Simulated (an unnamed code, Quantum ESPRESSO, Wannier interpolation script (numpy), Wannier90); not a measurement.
# Do two codes agree on the Hall response of free-standing square Ti monolayer, spacing 2.904 A?, part 2 of 2

Aim: run one cell of free-standing square Ti monolayer, spacing 2.904 A through two programs and see how far the Hall conductivities agree.

unnamed code, and Quantum ESPRESSO with Wannier90; PBEsol, plane waves, spinors with spin–orbit coupling; Wannier interpolation.

So far. Step 4 (Interpolation on dense meshes): On the meshes from coarse to fine the spin Hall component z:xy at 100 K reads -0.024, -0.024 and -0.024 (hbar/e) e²/h. The value is small. Step 5 (Self-consistent run, Quantum ESPRESSO): The run ends ferromagnetic, in the typed pattern.

### Step 8. Wannier90

Level of this step: PBEsol plane-wave DFT on spinors with spin-orbit coupling, PseudoDojo norm-conserving fully relativistic potentials; Wannier functions (Wannier90).

The subspace is chosen for smoothness across the zone with the frozen states kept; with no localisation steps the functions are the projections of the trial orbitals on that subspace.

File w.win:

```
num_wann = 18
num_bands = 81
exclude_bands = 1-8
dis_win_max = 24.44
dis_froz_max = 1.7
dis_num_iter = 100
dis_conv_tol = 1e-7
dis_mix_ratio = 0.8
num_iter = 0
conv_tol = 1e-6
conv_window = 4
num_print_cycles = 50
guiding_centres = true
spinors = true
spn_formatted = true
write_u_matrices = true
begin projections
f=0.000000,0.000000,0.500000:s;p;d
end projections
begin unit_cell_cart
ang
 2.90400000 0.00000000 0.00000000
 0.00000000 2.90400000 0.00000000
 0.00000000 0.00000000 14.00000000
end unit_cell_cart
begin atoms_frac
Ti 0.00000000 0.00000000 0.50000000
end atoms_frac
mp_grid = 5 5 1
begin kpoints
 0.0000000000 0.0000000000 0.0000000000
 0.0000000000 0.2000000000 0.0000000000
 0.0000000000 0.4000000000 0.0000000000
 ... (the rest of the uniform mesh)
end kpoints
```

Run with:

```console
> OMP_NUM_THREADS=1 mpirun -n 2 wannier90.x w > wannier90.out
```

What it wrote:

```text
[excerpt: banners, tables of k-points and intermediate centres left out]
                                    SYSTEM
                                    ------
                              Lattice Vectors (Ang)
                    a_1     2.904000   0.000000   0.000000
                    a_2     0.000000   2.904000   0.000000
                    a_3     0.000000   0.000000  14.000000
                   Unit Cell Volume:     118.06502  (Ang^3)
                        Reciprocal-Space Vectors (Ang^-1)
                    b_1     2.163631   0.000000   0.000000
[...]
 All done: wannier90 exiting
```

Hardware: 2 MPI ranks of Intel Xeon at 2.70GHz, shared host.

Read from the output:

```yaml
gauge_invariant_spread: 20.18 Å²
diagonal_spread: 3.30e-5 Å²
off_diagonal_spread: 12.56 Å²
total_spread: 32.74 Å²
```

Interpolated by postw90 (geninterp) along a path through the zone, the model misses the run's bands near the Fermi energy by 31 meV r.m.s. (189 meV at most).

### Step 9. Berry-phase sums

The same sums are made on Wannier90's model.

A script takes Wannier90's subspace and gauge as they are, with no iterations of its own, and reads the exact spin matrices. Pairs of states closer than 0.02 eV are damped in the spin and orbital sums (the key broadening serves the optics alone). Meshes are rounded to multiples of the Wannier mesh, and the results are averaged over the point group, which imposes its zeros and equalities. The key l_leaves_out drops the listed p shells from the orbital operator. The cell holds 14.0 Å along the normal, vacuum included. Logs give S/cm of that cell; tables and results give the sheet's conductance, and components with a current or field along the normal have no meaning. The axis is that of the majority spin, which the programs print as a positive magnetization.

File berry.in:

```
seed = w
model = wannier90
reduce_mesh = true
fermi_energy = -1.29577
temperature = 100
threads = 2
electrons = 4
moments = 0.000 0.000 1.538
meshes = 55 55 1  120 120 1  180 180 1
outer_window = -5.72 24.44
frozen_window = -5.72 1.7
l_leaves_out = 2  # p shells of the metals
broadening = 0.1
plane = -0.5 -0.5 -0.0  1 0 0  0 1 0
plane_points = 61
node_window = 0.2
node_mesh = 14
```

Run with:

```console
> python berry.py berry.in
```

What it wrote:

```text
Wannier interpolation of Berry-phase quantities

 bands 81, functions 18, k-points 25 (5 5 1), neighbours 6
 states in the outer window: 73 to 79; frozen: 10 to 13
 subspace: Omega_I = 20.1777 A^2 [...]; least singular value of the projections 1.55e-01; [...]; share on the trial orbitals 0.9702
 total spread 32.7390 A^2
   n      centre (A)                     spread (A^2)
   1    0.0000    0.0000    7.0000     2.5339
   2    0.0000    0.0000    7.0000     2.5360
   3    0.0000    0.0000    7.0000     3.6265
   4    0.0000    0.0000    7.0000     2.9736
   5    0.0000    0.0000    7.0000     2.7598
   6    0.0000    0.0000    7.0000     2.8993
[...]
sums are averaged over 16 operations of the point group (8 with time reversal)
 Fermi level of the model for 4 electrons at 100 K: -1.3447 eV (-49 meV from the typed one)
 model ready after 1 s

 anomalous Hall conductivity at the Fermi level (S/cm)
   mesh            T = 0: yz          zx          xy    |  T: yz          zx          xy       seconds   points summed
   55   55    1          0.0         0.0         8.5  |         0.0         0.0         8.5       1.2      3025
  120  120    1          0.0         0.0         8.5  |         0.0         0.0         8.5       0.9      2275
  180  180    1          0.0         0.0         8.5  |         0.0         0.0         8.5       1.8      4750
 mesh 55 55 1: spin Hall z:xy x:yz y:zx      -6.9      -0.5      -1.8; orbital     839.3    -133.1     132.3; Nernst   0.000   0.000   0.005
 mesh 120 120 1: spin Hall z:xy x:yz y:zx      -6.9      -0.5      -1.8; orbital     839.9    -133.1     132.4; Nernst   0.000   0.000   0.004
 mesh 180 180 1: spin Hall z:xy x:yz y:zx      -6.9      -0.5      -1.8; orbital     839.5    -133.1     132.3; Nernst   0.000   0.000   0.004
 largest part removed by the averaging on the shifted mesh 55 55 1 (noise of model and mesh): ahc 0, shc 0, ohc 1

 at the Fermi level, T = 100 K: states below 4.000, density of states 1.774 /eV a cell
 anomalous Nernst conductivity yz zx xy (A/(m K)):     0.000     0.000     0.004
 plasma energies xx yy zz (eV):    2.886    2.886    0.000
 spin moment of the model (muB):    0.000    0.000    2.217
 orbital moment about the atoms (muB):   0.0000   0.0000  -0.0260
 spin Hall conductivity ((hbar/e) S/cm); rows current, columns field
   x         0.0        0.0        0.0
             0.0        0.0       -0.5
             0.0        1.8        0.0
   y         0.0        0.0        0.5
             0.0        0.0        0.0
            -1.8        0.0        0.0
   z         0.0       -6.9        0.0
             6.9        0.0        0.0
             0.0        0.0        0.0
 orbital (atom-centred) Hall conductivity ((hbar/e) S/cm); rows current, columns field
   x         0.0        0.0        0.0
             0.0        0.0     -133.1
             0.0     -132.3        0.0
   y         0.0        0.0      133.1
             0.0        0.0        0.0
           132.3        0.0        0.0
   z         0.0      839.5        0.0
          -839.5        0.0        0.0
             0.0        0.0        0.0
[...]
curvature map on 61 x 61 points: largest |Omega| x y z (A^2)        0.0        0.0        0.3

 touching points of neighbouring bands within 0.2 eV: 11 found (0 s; the search isn't exhaustive)
    k (fractional)              lower band  E-EF (eV)  Chern number
   0.4430   0.0817   0.0000        3       0.022 line or unresolved
   0.0817   0.4430   0.0000        3       0.022 line or unresolved
   0.2170  -0.4030   0.0000        3      -0.142 line or unresolved
  -0.4030   0.2170   0.0000        3      -0.142 line or unresolved
  -0.2799  -0.2775   0.0000        4       0.137 line or unresolved
  -0.2645   0.2988   0.0000        4       0.145 line or unresolved
   0.2988  -0.2645   0.0000        4       0.145 line or unresolved
   0.2352   0.4446   0.0000        3      -0.086 line or unresolved
   0.4446   0.2352   0.0000        3      -0.086 line or unresolved
  -0.0841   0.4342   0.0000        3      -0.020 line or unresolved
   0.4342  -0.0841   0.0000        3      -0.020 line or unresolved

 done after 6 s
```

Elapsed: 6.7 s, on 2 threads; peak memory 0.13 GiB; 11 s of CPU time.

Counting electrons on the dense mesh moves the Fermi energy by -49 meV from the typed one; the mesh and smearing of the self-consistent run and the miss of the model all enter. All sums of the script use the moved value.

The model follows the run's bands within 1.5 eV of the Fermi energy to 31 meV r.m.s. and 189 meV at worst, inside the 50 and 400 meV that were set as limits.

On the meshes from coarse to fine the Hall conductance at 100 K reads 0.031, 0.031 and 0.031 e²/h. The value is small.

On the meshes from coarse to fine the spin Hall component z:xy at 100 K reads -0.025, -0.025 and -0.025 (hbar/e) e²/h. The value is small.

### Step 10. The two chains compared

Potentials: norm-conserving in the unnamed code, norm-conserving in Quantum ESPRESSO (the same PseudoDojo files). Cutoffs 910 and 966 eV, self-consistent meshes 7×7×1 and 7×7×1, smearing 0.05 and 0.05 eV.

```tsv
quantity	unnamed code	Quantum ESPRESSO
Hall conductivity, xy (e²/h)	0.031	0.031
Nernst conductivity, xy (nA/K)	0.006	0.006
spin Hall conductivity ((hbar/e) e²/h)	-0.024	-0.025
miss along the path near the Fermi energy, r.m.s. (eV)	0.02720	0.0309
```

The runs together. Table of anomalous Hall conductivity by shift of the Fermi energy, zero at the neutral filling:

```tsv
shift of the Fermi energy (eV)	unnamed code (e²/h)	Quantum ESPRESSO (e²/h)
-1.50	0.002	0.003
-1.40	0.004	0.004
-1.35	0.005	0.006
-1.25	0.008	0.008
-1.20	0.009	0.01
-1.10	0.013	0.013
-1.00	-0.084	-0.044
-0.95	-0.008	-0.018
-0.85	0.02	0.019
-0.75	0.057	0.053
-0.70	0.097	0.094
-0.60	0.632	2.82
-0.55	0.073	0.258
-0.45	0.479	0.385
-0.35	0.113	0.111
-0.30	0.082	0.081
-0.20	0.051	0.051
-0.10	0.039	0.039
-0.05	0.035	0.034
0.00	0.031	0.031
0.05	0.029	0.028
0.10	0.026	0.026
0.20	0.029	0.03
0.30	0.176	0.463
0.35	-0.011	-0.042
0.45	-0.239	-0.208
0.55	-0.295	-0.197
0.60	-0.562	-0.685
0.70	0.075	0.158
0.75	0.458	0.472
0.85	0.115	0.102
0.95	-0.18	-0.239
1.00	-0.261	-0.277
1.10	-0.48	-0.194
1.20	-0.829	-0.888
1.25	-0.075	-0.184
1.35	-0.096	-0.124
1.40	-0.172	-0.2
1.50	-0.161	-0.135
```

### Step 11. Results

- Hall conductivity, xy, the unnamed code: 0.031 e²/h
- Hall conductivity, xy, Quantum ESPRESSO: 0.031 e²/h
- spin Hall conductivity, the unnamed code: -0.024 (hbar/e) e²/h
- spin Hall conductivity, Quantum ESPRESSO: -0.025 (hbar/e) e²/h

What this shows: At the Fermi energy the Hall values are small in both programs, 0.031 and 0.031. At the Fermi energy the spin Hall values are small in both programs, -0.024 and -0.025. A shift of the Fermi energy by ±0.1 eV moves the largest component of the unnamed-code model between 0.026 and 0.039 e²/h. Over the scan the two curves (xy) lie furthest apart at a shift of -0.60 eV (0.632 against 2.82), which is 78 % of the larger curve's peak; it is a single point of the scan and may be an artefact of the mesh. Both models are summed by one script on like meshes, so this tests the states and the Wannier functions, not the sum. The spin operators differ too: projected for the unnamed code, exact for Quantum ESPRESSO. The self-consistent runs give net moments of 2.22 and 2.22 μB a cell. In the results only the spin Hall component with the spin along the moments is given; where spin–orbit splittings are small, it also hangs on the damping of close pairs (0.02 eV here). Only the intrinsic part is computed; wherever there are carriers, scattering adds side-jump and skew parts of either sign. The typed magnetic state was kept; it was not shown to be the lowest, and a real sample may order otherwise. The atoms were not relaxed.

[Logs and program files are shortened in this print: banners, set-up blocks, solver, clock and traceback lines can be left out without a mark of their own.]

[Logs are printed without paths, hosts, clocks, repeated set-up lines and the standing remarks that a program may print on its own settings, such as how far it seeks lower states.]

[Hosts, paths, dates, database ids (printed as entryN), source tags and the programs' standing remarks are cut or masked in the printed files.]

[Where a cell is said to come from a database of computed structures, the database is the Materials Project.]

[Lattice constants of own cells that a recipe calls measured were typed without a cited source.]

[This study's Quantum ESPRESSO runs used version 7.5.]
